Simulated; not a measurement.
**One crystal, many levels of theory: As (puckered monolayer)**

Wanted: a ladder of band gaps for As (puckered monolayer), from density functionals to G0W0.

Program: an electronic-structure code. Level of theory: density functionals, hybrids and G0W0, plane waves, PAW. Results are calculated unless marked as measured.

Most raw output is cut from this account.

In doubt: masses and optical values from hybrid runs of this build are listed as unsure, which bears on the screening that GW takes from such a start.

## Step 1: The structure

The cell holds 4 atoms: 4 As. Its edges and angles: a = 4.175 Å, b = 3.758 Å, c = 28.000 Å, α = 90.0°, β = 90.0°, γ = 90.0°. Vacuum lies along c.

The structure was relaxed with LDA. The runs that relaxed it are not among those shown. The Coulomb interaction is cut off across the vacuum.

The logs state that the PAW files were generated under PBE.

## Step 2: LDA on the 6×6×1 mesh

Levels along a band path and on the mesh show where this functional puts the band edges.

This step: DFT, LDA, plane waves, PAW; PAW set soft_1.

Contents of input.yaml:

```yaml
crystal:
  lattice:
    - [4.1751185737, 0.0, 0.0]
    - [0.0, 3.7577730701, 0.0]
    - [0.0, 0.0, 28.0]
  atoms:
    - { symbol: As, position: [0.0515937423, 0.0, 0.5426571205] }
    - { symbol: As, position: [0.4484062577, 0.5, 0.5426571205] }
    - { symbol: As, position: [0.5515937423, 0.5, 0.4573428795] }
    - { symbol: As, position: [0.9484062577, 0.0, 0.4573428795] }
  periodic: [true, true, false]
kpoints:
  mp_grid: { grid: [6, 6, 1] }
  band_path:
    path: [[0, 0, 0], [0.5, 0, 0], [0.5, 0.5, 0], [0, 0.5, 0], [0, 0, 0]]
    npoints: 10
hamiltonian:
  xc: lda
  pseudopotentials: { kind: paw, paw: { folder: soft_1 }, xc_functional: pbe }
scf:
  occupations: { method: fermi_dirac, width: 0.02 }
  n_extra_bands: 5
output:
  eigenvalues: true
  write_density: true
  write_potential: true
  elf: true
  volumetric_format: npy
```

On the command line:

```console
> dft run input.yaml --threads 4 --pin off --max-ram 17510MiB --backend cpu --events-out ev --progress --plain --runs-dir out
```

Wall time 8.4 s (4 threads of Arm Neoverse V2, shared host); peak memory 0.83 GiB.

This step gave:

```yaml
filled_bands: 30
gap: 0.1378 eV
valence_top_at: k = (0.350, 0.000, 0.000)
conduction_bottom_at: Γ
least_direct_gap: 0.2960 eV
cell_height: 28.00 Å
thickness_between_outer_atoms: 2.389 Å
ionisation_potential_top_face: 4.194 eV
electron_affinity_top_face: 4.056 eV
```

Over mesh and path the gap is 0.138 eV, from k = (0.350, 0.000, 0.000) to k = Γ. The least direct gap found is 0.296 eV, at k = (0.350, 0.000, 0.000). The program's warnings for this run: xc potential rough in thin density.

## Step 3: LDA+SOC on the 8×8×1 mesh

This run has two-component orbitals with spin-orbit coupling.

This step: DFT, LDA with spin-orbit coupling, plane waves, PAW; PAW set soft_1.

Changes to input.yaml since step 2:

```diff
@@ -12,3 +12,3 @@
 kpoints:
-  mp_grid: { grid: [6, 6, 1] }
+  mp_grid: { grid: [8, 8, 1] }
   band_path:
@@ -18,11 +18,10 @@
   xc: lda
-  pseudopotentials: { kind: paw, paw: { folder: soft_1 }, xc_functional: pbe }
+  pseudopotentials: { kind: paw_fr, paw: { folder: soft_1 }, xc_functional: pbe }
 scf:
   occupations: { method: fermi_dirac, width: 0.02 }
-  n_extra_bands: 5
+  n_extra_bands: 10
+magnetization:
+  noncollinear: true
+  spin_orbit: true
 output:
   eigenvalues: true
-  write_density: true
-  write_potential: true
-  elf: true
-  volumetric_format: npy
```

It took 1.8 min on 4 threads; peak memory 2.4 GiB; 6.9 min of CPU time.

Numbers from this step:

| Item | Value |
| --- | --- |
| filled bands | 60 |
| gap | 0.1091 eV |
| valence top at | k = (0.375, 0.000, 0.000) |
| conduction bottom at | Γ |
| least direct gap | 0.2246 eV |
| cell height | 28.00 Å |
| thickness between outer atoms | 2.389 Å |
| ionisation potential (top face) | 4.172 eV |
| electron affinity (top face) | 4.063 eV |

Over mesh and path the gap is 0.109 eV, from k = (0.375, 0.000, 0.000) to k = Γ. The least direct gap found is 0.225 eV, at k = (0.375, 0.000, 0.000). LDA+SOC against LDA: 0.109 − 0.138 = −0.029 eV. The runs also differ in mesh (6×6×1 and 8×8×1), and the valence top lies at another k point, so how much of this comes from spin-orbit coupling alone is not known.

## Step 4: HSE06 on the 2×4×1 mesh

HSE06 mixes in a quarter of exact exchange at short range.

This step: DFT, HSE06, plane waves, PAW; PAW set soft_1.

input.yaml, the sections that differ from step 3:

```yaml
kpoints:
  mp_grid: { grid: [2, 4, 1] }
hamiltonian:
  xc: hse06
  pseudopotentials: { kind: paw, paw: { folder: soft_1 } }
scf:
  occupations: { method: fermi_dirac, width: 0.03 }
  n_extra_bands: 5
# crystal, output: as in step 3
# magnetization: removed
```

Wall time 33 s (4 threads); peak memory 4.6 GiB.

This step gave:

```
gap                             : 1.056 eV
valence top at                  : k = Γ
conduction bottom at            : k = Γ
least direct gap                : 1.056 eV
ionisation potential (top face) : 4.537 eV
electron affinity (top face)    : 3.480 eV
exact-exchange fraction         : 0.25
```

Over mesh the gap is 1.056 eV, direct, at k = Γ. HSE06 against LDA: 1.056 − 0.138 = +0.918 eV. The runs also differ in mesh (6×6×1 and 2×4×1), and the valence top lies at another k point, so how much of this comes from the functional alone is not known.

## Step 5: G0W0@HSE06, 2×4×1 mesh, 498 empty bands, screening to 63 eV, PAW set soft_1 files

G0W0 replaces the xc potential by a self-energy built once from the orbitals of the start. Levels are corrected in the window of bands that the input names, at points of the mesh.

This step: G0W0 on HSE06, plane waves, PAW; PAW set soft_1.

Changes to input.yaml since step 4:

```diff
@@ -17,5 +17,8 @@
 scf:
-  occupations: { method: fermi_dirac, width: 0.03 }
-  n_extra_bands: 5
-output:
-  eigenvalues: true
+  occupations: { method: fixed }
+gw:
+  n_empty_bands: 498
+  ecut_chi: 63
+  qp_bands: [v2, c2]
+  qp_kpoints: band_edges
+  screening: { model: contour_deformation }
```

Elapsed: 11 min, on 4 threads; peak memory 4.6 GiB; 43 min of CPU time.

This step gave:

```
bands summed                                    : 528
plane waves in the screening matrix             : 521
G0W0 gap over the corrected points              : 1.172 eV
k of the valence top                            : 0, 0, 0
k of the conduction bottom                      : 0, 0, 0
starting gap on the mesh                        : 1.056 eV
Z at the valence top                            : 0.7210
Z at the conduction bottom                      : 0.7434
least direct G0W0 gap over the corrected points : 1.172 eV
```

Over 5 of 6 irreducible mesh points the G0W0 gap is 1.172 eV, direct, at k = Γ. The HSE06 gap of this run on the mesh is 1.056 eV. The two states that bound the G0W0 gap lie that far apart at the start, so the correction of the gap is 1.172 − 1.056 = +0.116 eV. The program's warnings for this run: coarse exchange mesh.

## Step 6: All levels together

Each gap is the least one over the points named; times are wall times on shared hosts, not benchmarks. A G0W0 time includes the run's own self-consistent start.

```
     level   mesh       files, cutoff  bands summed, screening                          points  gap (eV)            valence top  conduction bottom  least direct gap (eV)     time
       LDA  6×6×1  soft_1 PAW, 420 eV                        -                   mesh and path     0.138  (0.350, 0.000, 0.000)                  Γ                  0.296    8.4 s
   LDA+SOC  8×8×1  soft_1 PAW, 420 eV                        -                   mesh and path     0.109  (0.375, 0.000, 0.000)                  Γ                  0.225  1.8 min
     HSE06  2×4×1  soft_1 PAW, 420 eV                        -                            mesh     1.056                      Γ                  Γ                  1.056     33 s
G0W0@HSE06  2×4×1  soft_1 PAW, 420 eV               528, 63 eV  5 of 6 irreducible mesh points     1.172                      Γ                  Γ                  1.172   11 min
```

## Step 7: Outcome

- LDA, over mesh and path: 0.138 eV
- LDA+SOC, over mesh and path: 0.109 eV
- HSE06, over mesh: 1.056 eV
- G0W0@HSE06, over 5 of 6 irreducible mesh points: 1.172 eV
- known limits: finite bands, screening cutoff and k mesh; no spin-orbit coupling in G0W0; crude mesh

The rows run from 0.109 eV (LDA+SOC) to 1.172 eV (G0W0@HSE06). They differ in mesh and the points over which the gap was sought as well as in level, so only pairs that share these are like for like. G0W0@HSE06 moves the gap of its own start on the mesh by 1.172 − 1.056 = +0.116 eV, between the same two levels. Both edges that HSE06 shows over mesh lie at k points where levels were corrected. Levels at other points were not corrected, so a lower G0W0 gap elsewhere in the zone is not ruled out. What spin-orbit coupling does to the G0W0 levels was not computed, so no sum with the G0W0 gap is formed. For G0W0@HSE06: no second run with other bands and screening cutoff is shown, so the distance to the basis limit is not known. For G0W0@HSE06: the program's warnings for this run: coarse exchange mesh. The G0W0 runs are scalar-relativistic. No pair of G0W0 runs that differ in the mesh alone is shown (2×4×1 is a supercell whose nearest images lie 8 Å apart), so the error from the mesh is not known here. G0W0 is shown with one set of atomic data (soft_1 PAW), so the error from the files is not known here. The 2×4×1 mesh is crude for this cell: the images of its supercell lie only 8 Å apart.

[Paths, hosts, dates, memory and timing lines, banners, echoed tables and standing remarks are left out of the program output.]

[Logs are printed without paths, hosts, clocks, repeated set-up lines and the standing remarks that a program may print on its own settings, such as how far it seeks lower states.]

[Runs of the session that timed out or met a known fault of the program may be left out.]

[Cells called generated may have been cut or substituted from an entry of the Crystallography Open Database or the Materials Project.]

[Hosts, paths, dates, database ids (printed as entryN), source tags and the programs' standing remarks are cut or masked in the printed files.]
